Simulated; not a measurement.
# The 3-layer 2H-MoSe2 (2H stacking) between two gates, part 2 of 3

Aim: screening and gap of the neutral 3-layer 2H-MoSe2 (2H stacking) between oppositely charged gates.

Plane-wave DFT, PBE-D3(BJ), built-in PAW.

So far. Step 2 (Relaxing the slab): The lattice constant a goes from 3.320 to 3.279 Å.

## 3. Gated layer, displacement field 0, start network

The slab is cut off from its images along the normal. Two sheets of opposite charge stand for the gates, so the stack stays neutral in a displacement field; barriers ahead of the sheets keep electrons from leaking to them. The uncharged case sets the zero.

The cell differs from the one that the last finished run ended in (c 64.593 → 62.899 Å).

File input.yaml:

```yaml
crystal:
  lattice:
    - [3.2787660636, 0.0, 0.0]
    - [-1.6393830318, 2.8394947042, 0.0]
    - [0.0, 0.0, 62.899080478]
  atoms:
    - { symbol: Se, position: [0.3333333333, 0.6666666667, 0.3720245165] }
    - { symbol: Mo, position: [0.0, 0.0, 0.3986605033] }
    - { symbol: Se, position: [0.3333333333, 0.6666666667, 0.4252897571] }
    - { symbol: Se, position: [0.0, 0.0, 0.4733893347] }
    - { symbol: Mo, position: [0.3333333333, 0.6666666667, 0.5] }
    - { symbol: Se, position: [0.0, 0.0, 0.5266106653] }
    - { symbol: Se, position: [0.3333333333, 0.6666666667, 0.5747102429] }
    - { symbol: Mo, position: [0.0, 0.0, 0.6013394967] }
    - { symbol: Se, position: [0.3333333333, 0.6666666667, 0.6279754835] }
  periodic: [true, true, false]
  symmetry: { detect: true }
kpoints:
  mp_grid: { grid: [24, 24, 1] }
  band_path:
    path: [[0, 0, 0], [0.5, 0, 0], [0.33333333, 0.33333333, 0], [0, 0, 0]]
    npoints: 16
hamiltonian:
  xc: pbe
  dispersion: d3bj
scf:
  occupations: { method: fermi_dirac, width: 0.02585 }
  convergence: { dr2_threshold: 1.0e-10 }
output:
  forces: true
  eigenvalues: true
  dos: { projected: true, e_range: [-3, 3], de: 0.01 }
  write_potential: true
  write_density: true
  volumetric_format: npy
  elf: true
external_charges:
  - { charge: 0, barrier: 10, axis: 3, height: 41.999, sigma: 0.25 }
  - { charge: 0, barrier: 10, axis: 3, height: 20.9, sigma: 0.25 }
```

Run with:

```sh
dft run input.yaml --threads 8 --pin off --max-ram 12288MiB --backend cpu --events-out ev --progress --plain --runs-dir out
```

Numbers of over 12 decimals in the logs are rounded to 6 here.

What it wrote:

```text
[...]
Crystal: 9 atoms, lattice volume = 585.593 Å³
Basis set: ecut = 420 eV, 11671 PW (Γ), exchange–correlation on 48×48×864 points (8 copies of the dense FFT grid, shifted against one another)
Bands: 83, of which v1, the nominal top of the filled ones, is band 69 counted from 1 (68 counted from 0)
Symmetry: 12 space group operations
[...]
k-points: 61 of 576 (time reversal used)
[...]
SCF iter   1: F=—  HF=-47692.324972 eV  |F-HF|=—  |Δ(HF+E_count)|=         —  Δρ=3.07e-3  dr2=1.79e-1  ethr=1.77e-3  ⟨swp⟩=16.7  Hψ=34278  notcnv=0  defer=36
[...]
SCF iter  13: F=-47692.324525 eV  HF=-47692.324525 eV  |F-HF|=3.35e-10  |Δ(HF+E_count)|=   4.69e-9  Δρ=7.65e-8  dr2=6.90e-11  ethr=1.00e-12  ⟨swp⟩=24.2  Hψ=45999  notcnv=0
SCF 1 converged in 13 iterations: F = -47692.324525 eV  dr2 = 6.90e-11
[...]
NSCF: frozen V_eff on 49 k-points
WARN: The output density's exchange-correlation potential varies sharply where the density is thin. Do not read a vacuum level from v_tot or v_xc, or from such a field of the output density. On a cell that repeats whose density bears no net charge and no dipole along the vacuum's axis use v_es (v_loc + v_h of the components); under efield.dipole_correction with no amplitude use v_es + v_field, which holds any externa [...]
SCF converged after 13 iterations
Free energy (F): -47692.324525 eV
[...]
Internal energy: -47692.324525 eV  (E = F + TS)
E sigma→0 (E₀):  -47692.324525 eV
Fermi energy:    -4.219893 eV
[...]
--- Forces (eV/Å), atoms and charges each counted from 1 ---
  atom   1  Se    -0.00000000    -0.00000000     0.12304772
  atom   2  Mo     0.00000000     0.00000000     0.01333315
  atom   3  Se    -0.00000000    -0.00000000    -0.00090722
  atom   4  Se     0.00000000     0.00000000     0.00268753
  atom   5  Mo    -0.00000000    -0.00000000     0.00000000
  atom   6  Se     0.00000000     0.00000000    -0.00268753
  atom   7  Se    -0.00000000    -0.00000000     0.00090722
  atom   8  Mo     0.00000000     0.00000000    -0.01333315
  atom   9  Se    -0.00000000    -0.00000000    -0.12304772
  external charge   1     0.00000000     0.00000000     0.13473759
  external charge   2     0.00000000     0.00000000    -0.13469658
  max |Σ_I F_I| component, the external charges' with the atoms': 4.10e-5 eV/Å
--- Band table (eV; the first three rows and the last of 61) ---
  k-point 0: bands = [... 65 lower, -6.0525, -5.5687, -4.8908, -4.6646, -2.1278, -2.1278, -2.0963, -2.0963, ... 10 higher]
  k-point 1: bands = [... 65 lower, -5.8746, -5.5611, -4.9007, -4.7002, -2.1940, -2.1673, -2.1367, -2.1000, ... 10 higher]
  k-point 2: bands = [... 65 lower, -5.7431, -5.5490, -4.9518, -4.8135, -2.3399, -2.3388, -2.3311, -2.2584, ... 10 higher]
  k-point 60: bands = [... 65 lower, -7.0719, -5.0964, -5.0091, -4.9246, -3.4339, -3.4267, -3.4234, -2.9113, ... 10 higher]
```

It took 88 s on 8 threads of Arm Neoverse V2, shared host; peak memory 3.9 GiB; 12 min of CPU time.

The column dr2 measures how far the density is from self-consistency, as an energy; F and HF (Harris–Foulkes) agree once it is small.

Numbers from this step:

```yaml
gap_along_the_path: 0.9278 eV
smallest_direct_gap_along_the_path: 1.491 eV
gap_the_smaller_of_path_and_mesh: 0.9278 eV
potential_beyond_the_upper_barrier_and_gate_less_the_barrier_from_the_fermi_level: 4.220 eV
```

Running mean over a fixed 2.8 Å (it still follows the layers) of the planar mean; beyond a gate it holds the 10 eV model barrier. The electron's electrostatic potential energy less the Fermi level by z:

| z (Å) | electron's electrostatic potential energy less the Fermi level (eV) |
| --- | --- |
| 6 | 14.2 |
| 8 | 14.2 |
| 10 | 14.2 |
| 12 | 14.2 |
| 14 | 14.2 |
| 16 | 14.2 |
| 18 | 14.2 |
| 20 | 12.0 |
| 22 | 2.14 |
| 24 | -8.91 |
| 26 | -9.13 |
| 28 | -1.25 |
| 30 | -6.87 |
| 32 | -9.90 |
| 34 | -1.44 |
| 36 | -4.16 |
| 38 | -9.72 |
| 40 | -1.61 |
| 42 | 9.14 |
| 44 | 14.2 |
| 46 | 14.2 |
| 48 | 14.2 |
| 50 | 14.2 |
| 52 | 14.2 |
| 54 | 14.2 |
| 56 | 14.2 |
| 58 | 14.2 |

The density of states has structure finer than the step of the table below, so its rows give means over 0.2 eV, whole bins alone (the curve runs from -3 to 2.47 eV). Peaks (eV: height): -2.41: 14.0, -1.50: 15.5, -1.33: 15.3, 1.20: 15.3, 1.26: 14.0, 1.56: 24.3, 1.84: 13.3.

Density of states against energy, zero at the Fermi level of the run, which the smearing sets inside the gap; means over each step:

| energy (eV) | density of states (states/eV a cell) |
| --- | --- |
| -2.8 | 9.77 |
| -2.6 | 10.4 |
| -2.4 | 11.6 |
| -2.2 | 7.78 |
| -2.0 | 7.52 |
| -1.8 | 6.79 |
| -1.6 | 8.07 |
| -1.4 | 10.9 |
| -1.2 | 6.91 |
| -1.0 | 4.33 |
| -0.8 | 1.88 |
| -0.6 | 0.466 |
| -0.4 | 0.0794 |
| -0.2 | 0 |
| 0.0 | 0 |
| 0.2 | 0 |
| 0.4 | 0.0468 |
| 0.6 | 1.66 |
| 0.8 | 4.71 |
| 1.0 | 7.43 |
| 1.2 | 11.0 |
| 1.4 | 12.8 |
| 1.6 | 15.2 |
| 1.8 | 10.5 |
| 2.0 | 9.13 |
| 2.2 | 7.75 |

Projected DOS per atom over height of the atomic layer and energy from the Fermi level. Layers: Se Mo Se Se Mo Se Se Mo Se from below.

Ten even steps from '0' (0.00 states/eV) to '9' (3.15 states/eV), each cell a mean:
```
131131131
142242241
252252252
292292292
281282182
181161181
041040140
000010000
000000000
000000000
000000000
000000000
000000000
020010020
041131140
262262262
141141141
222222222
222222222
343343343
333333333
232333232
```
Columns: height of the atomic layer (Å) from 23.4 to 39.5 (not evenly spaced); rows upwards: energy from the Fermi level (eV) from -2.98 to 2.47.

Electronic bands along the path, in eV, zero at the Fermi level of the run, which the smearing sets inside the gap:

| point | band 66 | band 67 | band 68 | band 69 | band 70 | band 71 | band 72 | band 73 |
| --- | --- | --- | --- | --- | --- | --- | --- | --- |
| Γ | -1.83 | -1.35 | -0.67 | -0.44 | 2.09 | 2.09 | 2.12 | 2.12 |
| halfway | -1.89 | -1.67 | -1.58 | -1.57 | 0.85 | 1.09 | 1.39 | 1.40 |
| M | -1.51 | -1.50 | -1.39 | -1.29 | 1.18 | 1.20 | 1.22 | 1.47 |
| halfway | -2.54 | -1.13 | -1.03 | -0.95 | 1.07 | 1.14 | 1.18 | 1.77 |
| K | -2.85 | -0.88 | -0.79 | -0.70 | 0.79 | 0.79 | 0.80 | 1.31 |
| halfway | -1.77 | -1.54 | -1.51 | -1.49 | 0.51 | 0.80 | 1.14 | 1.38 |
| Γ | -1.83 | -1.35 | -0.67 | -0.44 | 2.09 | 2.09 | 2.12 | 2.12 |

Force by atom:

| atom | x (eV/Å) | y (eV/Å) | z (eV/Å) | size |
| --- | --- | --- | --- | --- |
| Se1 | 0.000 | 0.000 | 0.123 | 0.123 |
| Mo2 | 0.000 | 0.000 | 0.013 | 0.013 |
| Se3 | 0.000 | 0.000 | -0.001 | 0.001 |
| Se4 | 0.000 | 0.000 | 0.003 | 0.003 |
| Mo5 | 0.000 | 0.000 | 0.000 | 0.000 |
| Se6 | 0.000 | 0.000 | -0.003 | 0.003 |
| Se7 | 0.000 | 0.000 | 0.001 | 0.001 |
| Mo8 | 0.000 | 0.000 | -0.013 | 0.013 |
| Se9 | 0.000 | 0.000 | -0.123 | 0.123 |

Electrostatic potential energy in the ca plane at fractional y = 0.667, with atoms of Se and Mo within 0.2 Å of it. With pseudopotentials it is smooth inside the atoms' cores, unlike the true potential.

Values in eV, 5 rows by 16 columns, each cell a mean:
```
 10  10  10  10   8   0  -1  -4 -14 -14  -4  -2  -2 -13  -7  -5
 10  10  10  10   8   0  -4 -10 -10 -10 -10  -4  -2  -8  -8 -14
 10  10  10  10   8   0 -14 -20 -10  -9 -20 -15  -1  -2 -22 -46
 10  10  10  10   8   0 -15 -16 -11 -10 -17 -16  -1  -2 -26 -48
 10  10  10  10   8   0  -8 -17  -9  -9 -17  -8  -1  -5 -12 -28
```
Columns run along c (16.0 Å, from fractional 0.26 to 0.51 of the cell; values clipped at the 3rd and 97th percentile), rows up along a (3.3 Å). Atoms in or near the plane, at fractional coordinates: Se at (0.37, 0.33), Se at (0.43, 0.33), Mo at (0.50, 0.33).

Valence density in the ca plane at fractional y = 0.667, with atoms of Se and Mo within 0.2 Å of it. It is the smooth field of the valence electrons, not physical close to the nuclei.

Values in e/Å³, 5 rows by 16 columns, each cell a mean:
```
 0  0  0  0  0  0  0  0  0  0  0  0  0  0  0  0
 0  0  0  0  0  0  0  0  0  0  0  0  0  0  0  1
 0  0  0  0  0  0  1  7  0  0  7  1  0  0  1  4
 0  0  0  0  0  0  2 15  0  0 15  2  0  0  2  6
 0  0  0  0  0  0  0  1  0  0  1  0  0  0  1  1
```
Columns run along c (16.0 Å, from fractional 0.26 to 0.51 of the cell), rows up along a (3.3 Å). Atoms in or near the plane, at fractional coordinates: Se at (0.37, 0.33), Se at (0.43, 0.33), Mo at (0.50, 0.33).

ELF in the ca plane at fractional y = 0.667, with atoms of Se and Mo within 0.2 Å of it. It is the smooth field of the valence electrons, not physical close to the nuclei.

Ten even steps from '0' (0.00) to '9' (0.89), each cell a mean:
```
00000000000000000123432233124432003777764323
00000000000000000012221233112211004788775333
00000000000000012456653222246654202677763222
00000000000000247888886322478888611245533454
00000000000001479997577423676589830013325777
00000000000002589984257523673269940001237757
00000000000001589995367523674379940012226767
00000000000001368998787422588789720134434676
00000000000000125777775222367776301466652232
```
Columns run along c (16.0 Å, from fractional 0.26 to 0.51 of the cell), rows up along a (3.3 Å). Atoms in or near the plane, at fractional coordinates: Se at (0.37, 0.33), Se at (0.43, 0.33), Mo at (0.50, 0.33).

The gap, the smaller of path and mesh, is 0.928 eV.

## 4. Gated layer, displacement field 0.543 V/nm

input.yaml: that of step 3 with these lines changed.

```diff
@@ -31,3 +31,2 @@
   eigenvalues: true
-  dos: { projected: true, e_range: [-3, 3], de: 0.01 }
   write_potential: true
@@ -35,5 +34,6 @@
   volumetric_format: npy
-  elf: true
 external_charges:
   - { charge: 0, barrier: 10, axis: 3, height: 41.999, sigma: 0.25 }
+  - { charge: -0.002793, axis: 3, height: 43.499, sigma: 0.33 }
   - { charge: 0, barrier: 10, axis: 3, height: 20.9, sigma: 0.25 }
+  - { charge: 0.002793, axis: 3, height: 19.4, sigma: 0.33 }
```

What it wrote:

```text
[...]
Crystal: 9 atoms, lattice volume = 585.593 Å³
Basis set: ecut = 420 eV, 11671 PW (Γ), exchange–correlation on 48×48×864 points (8 copies of the dense FFT grid, shifted against one another)
Bands: 83, of which v1, the nominal top of the filled ones, is band 69 counted from 1 (68 counted from 0)
Symmetry: 6 space group operations
k-points: 61 of 576 (time reversal used)
[...]
SCF iter   1: F=—  HF=-47695.234640 eV  |F-HF|=—  |Δ(HF+E_count)|=         —  Δρ=3.88e-2  dr2=1.29e1  ethr=3.10e-3  ⟨swp⟩=16.1  Hψ=33135  notcnv=0  defer=20
[...]
SCF iter  19: F=-47692.323988 eV  HF=-47692.323988 eV  |F-HF|=9.31e-10  |Δ(HF+E_count)|=  5.09e-11  Δρ=5.25e-8  dr2=6.38e-11  ethr=1.00e-12  ⟨swp⟩=25.3  Hψ=44893  notcnv=0
SCF 1 converged in 19 iterations: F = -47692.323988 eV  dr2 = 6.38e-11
[...]
SCF converged after 19 iterations
Free energy (F): -47692.323988 eV
[...]
Internal energy: -47692.323988 eV  (E = F + TS)
E sigma→0 (E₀):  -47692.323988 eV
Fermi energy:    -4.219961 eV
[...]
--- Forces (eV/Å), atoms and charges each counted from 1 ---
  atom   1  Se     0.00000000    -0.00000000     0.12698455
  atom   2  Mo    -0.00000000     0.00000000     0.00769460
  atom   3  Se    -0.00000000    -0.00000000     0.00239080
  atom   4  Se     0.00000000     0.00000000     0.00596393
  atom   5  Mo     0.00000000    -0.00000000    -0.00666051
  atom   6  Se     0.00000000     0.00000000     0.00072375
  atom   7  Se    -0.00000000    -0.00000000     0.00406955
  atom   8  Mo     0.00000000     0.00000000    -0.01895904
  atom   9  Se    -0.00000000    -0.00000000    -0.11896889
  external charge   1     0.00000000     0.00000000     0.13310860
  external charge   2     0.00000000     0.00000000    -0.00007622
  external charge   3     0.00000000     0.00000000    -0.13634754
  external charge   4     0.00000000     0.00000000     0.00007537
  max |Σ_I F_I| component, the external charges' with the atoms': 1.06e-6 eV/Å
--- Band table (eV; the first three rows and the last of 61) ---
  k-point 0: bands = [... 65 lower, -6.0517, -5.5680, -4.8922, -4.6625, -2.1412, -2.1412, -2.1008, -2.1008, ... 10 higher]
  k-point 1: bands = [... 65 lower, -5.8742, -5.5594, -4.9024, -4.6979, -2.2101, -2.1732, -2.1169, -2.1143, ... 10 higher]
  k-point 2: bands = [... 65 lower, -5.7462, -5.5448, -4.9544, -4.8102, -2.3773, -2.3373, -2.2980, -2.2733, ... 10 higher]
  k-point 60: bands = [... 65 lower, -7.0627, -5.1040, -5.0115, -4.9148, -3.4646, -3.4340, -3.3856, -2.9133, ... 10 higher]
```

Run time: 99 s. Hardware: 8 threads; peak memory 3.2 GiB.

This step gave:

```yaml
gap_along_the_path: 0.9233 eV
smallest_direct_gap_along_the_path: 1.450 eV
gap_the_smaller_of_path_and_mesh: 0.9233 eV
potential_beyond_the_upper_barrier_and_gate_less_the_barrier_from_the_fermi_level: 4.422 eV
```

The electronic bands at the labelled points (eV, zero at the Fermi level of the run, which the smearing sets inside the gap):

| point | band 66 | band 67 | band 68 | band 69 | band 70 | band 71 | band 72 | band 73 |
| --- | --- | --- | --- | --- | --- | --- | --- | --- |
| Γ | -1.83 | -1.35 | -0.67 | -0.44 | 2.08 | 2.08 | 2.12 | 2.12 |
| halfway | -1.89 | -1.67 | -1.59 | -1.55 | 0.85 | 1.09 | 1.38 | 1.40 |
| M | -1.52 | -1.48 | -1.39 | -1.28 | 1.16 | 1.20 | 1.25 | 1.46 |
| halfway | -2.53 | -1.13 | -1.03 | -0.94 | 1.06 | 1.13 | 1.20 | 1.76 |
| K | -2.84 | -0.88 | -0.79 | -0.69 | 0.76 | 0.79 | 0.83 | 1.31 |
| halfway | -1.76 | -1.56 | -1.52 | -1.46 | 0.51 | 0.80 | 1.14 | 1.37 |
| Γ | -1.83 | -1.35 | -0.67 | -0.44 | 2.08 | 2.08 | 2.12 | 2.12 |

Force by atom:

| atom | x (eV/Å) | y (eV/Å) | z (eV/Å) | size |
| --- | --- | --- | --- | --- |
| Se1 | 0.000 | 0.000 | 0.127 | 0.127 |
| Mo2 | 0.000 | 0.000 | 0.008 | 0.008 |
| Se3 | 0.000 | 0.000 | 0.002 | 0.002 |
| Se4 | 0.000 | 0.000 | 0.006 | 0.006 |
| Mo5 | 0.000 | 0.000 | -0.007 | 0.007 |
| Se6 | 0.000 | 0.000 | 0.001 | 0.001 |
| Se7 | 0.000 | 0.000 | 0.004 | 0.004 |
| Mo8 | 0.000 | 0.000 | -0.019 | 0.019 |
| Se9 | 0.000 | 0.000 | -0.119 | 0.119 |

The gap, the smaller of path and mesh, is 0.923 eV.

## 5. Gated layer, displacement field 1.09 V/nm

input.yaml: that of step 4 with these lines changed.

```diff
@@ -36,4 +36,4 @@
   - { charge: 0, barrier: 10, axis: 3, height: 41.999, sigma: 0.25 }
-  - { charge: -0.002793, axis: 3, height: 43.499, sigma: 0.33 }
+  - { charge: -0.005586, axis: 3, height: 43.499, sigma: 0.33 }
   - { charge: 0, barrier: 10, axis: 3, height: 20.9, sigma: 0.25 }
-  - { charge: 0.002793, axis: 3, height: 19.4, sigma: 0.33 }
+  - { charge: 0.005586, axis: 3, height: 19.4, sigma: 0.33 }
```

What it wrote:

```text
[...]
Crystal: 9 atoms, lattice volume = 585.593 Å³
Basis set: ecut = 420 eV, 11671 PW (Γ), exchange–correlation on 48×48×864 points (8 copies of the dense FFT grid, shifted against one another)
Bands: 83, of which v1, the nominal top of the filled ones, is band 69 counted from 1 (68 counted from 0)
Symmetry: 6 space group operations
k-points: 61 of 576 (time reversal used)
[...]
--- Band table (eV; the first three rows and the last of 61) ---
  k-point 0: bands = [... 65 lower, -6.0139, -5.5658, -4.8963, -4.6563, -2.1716, -2.1716, -2.1049, -2.1049, ... 10 higher]
  k-point 1: bands = [... 65 lower, -5.8725, -5.5546, -4.9072, -4.6911, -2.2437, -2.1768, -2.1425, -2.0900, ... 10 higher]
  k-point 2: bands = [... 65 lower, -5.7547, -5.5333, -4.9616, -4.8010, -2.4181, -2.3407, -2.3065, -2.2554, ... 10 higher]
  k-point 60: bands = [... 65 lower, -7.0400, -5.1244, -5.0157, -4.8911, -3.5044, -3.4342, -3.3464, -2.9190, ... 10 higher]
[key lines of the parts left out:]
SCF converged after 20 iterations
Free energy (F): -47692.322378 eV
Fermi energy:    -4.220221 eV
```

Run time: 1.8 min. Hardware: 8 threads; peak memory 3.2 GiB; 14 min of CPU time.

The gap, the smaller of path and mesh, is 0.910 eV.

## 6. Gated layer, displacement field 2.17 V/nm

input.yaml: that of step 5 with these lines changed.

```diff
@@ -31,2 +31,3 @@
   eigenvalues: true
+  dos: { projected: true, e_range: [-3, 3], de: 0.01 }
   write_potential: true
@@ -34,6 +35,7 @@
   volumetric_format: npy
+  elf: true
 external_charges:
   - { charge: 0, barrier: 10, axis: 3, height: 41.999, sigma: 0.25 }
-  - { charge: -0.005586, axis: 3, height: 43.499, sigma: 0.33 }
+  - { charge: -0.011172, axis: 3, height: 43.499, sigma: 0.33 }
   - { charge: 0, barrier: 10, axis: 3, height: 20.9, sigma: 0.25 }
-  - { charge: 0.005586, axis: 3, height: 19.4, sigma: 0.33 }
+  - { charge: 0.011172, axis: 3, height: 19.4, sigma: 0.33 }
```

What it wrote:

```text
[...]
Crystal: 9 atoms, lattice volume = 585.593 Å³
Basis set: ecut = 420 eV, 11671 PW (Γ), exchange–correlation on 48×48×864 points (8 copies of the dense FFT grid, shifted against one another)
Bands: 83, of which v1, the nominal top of the filled ones, is band 69 counted from 1 (68 counted from 0)
Symmetry: 6 space group operations
k-points: 61 of 576 (time reversal used)
[...]
--- Band table (eV; the first three rows and the last of 61) ---
  k-point 0: bands = [... 65 lower, -5.9370, -5.5573, -4.9105, -4.6337, -2.2453, -2.2453, -2.1154, -2.1154, ... 10 higher]
  k-point 1: bands = [... 65 lower, -5.8601, -5.5363, -4.9235, -4.6666, -2.3203, -2.2119, -2.1883, -2.1198, ... 10 higher]
  k-point 2: bands = [... 65 lower, -5.7785, -5.4953, -4.9840, -4.7705, -2.5012, -2.3889, -2.3329, -2.2103, ... 10 higher]
  k-point 60: bands = [... 65 lower, -6.9781, -5.1864, -5.0210, -4.8272, -3.5843, -3.4353, -3.2687, -2.9414, ... 10 higher]
[key lines of the parts left out:]
SCF converged after 19 iterations
Free energy (F): -47692.315937 eV
Fermi energy:    -4.221773 eV
```

The job ended after 1.7 min (8 threads; peak memory 3.9 GiB; 13 min of CPU time).

The gap, the smaller of path and mesh, is 0.861 eV.

[end of part 2 of 3]

[Logs are printed without paths, hosts, clocks, repeated set-up lines and the standing remarks that a program may print on its own settings, such as how far it seeks lower states.]

[Hosts, paths, dates, database ids (printed as entryN), source tags and the programs' standing remarks are cut or masked in the printed files.]

[Maps of the electrostatic potential energy from the program leave out the sawtooth potential of an applied field or a dipole correction, so their vacuum need not be flat; planar profiles and work functions include it.]
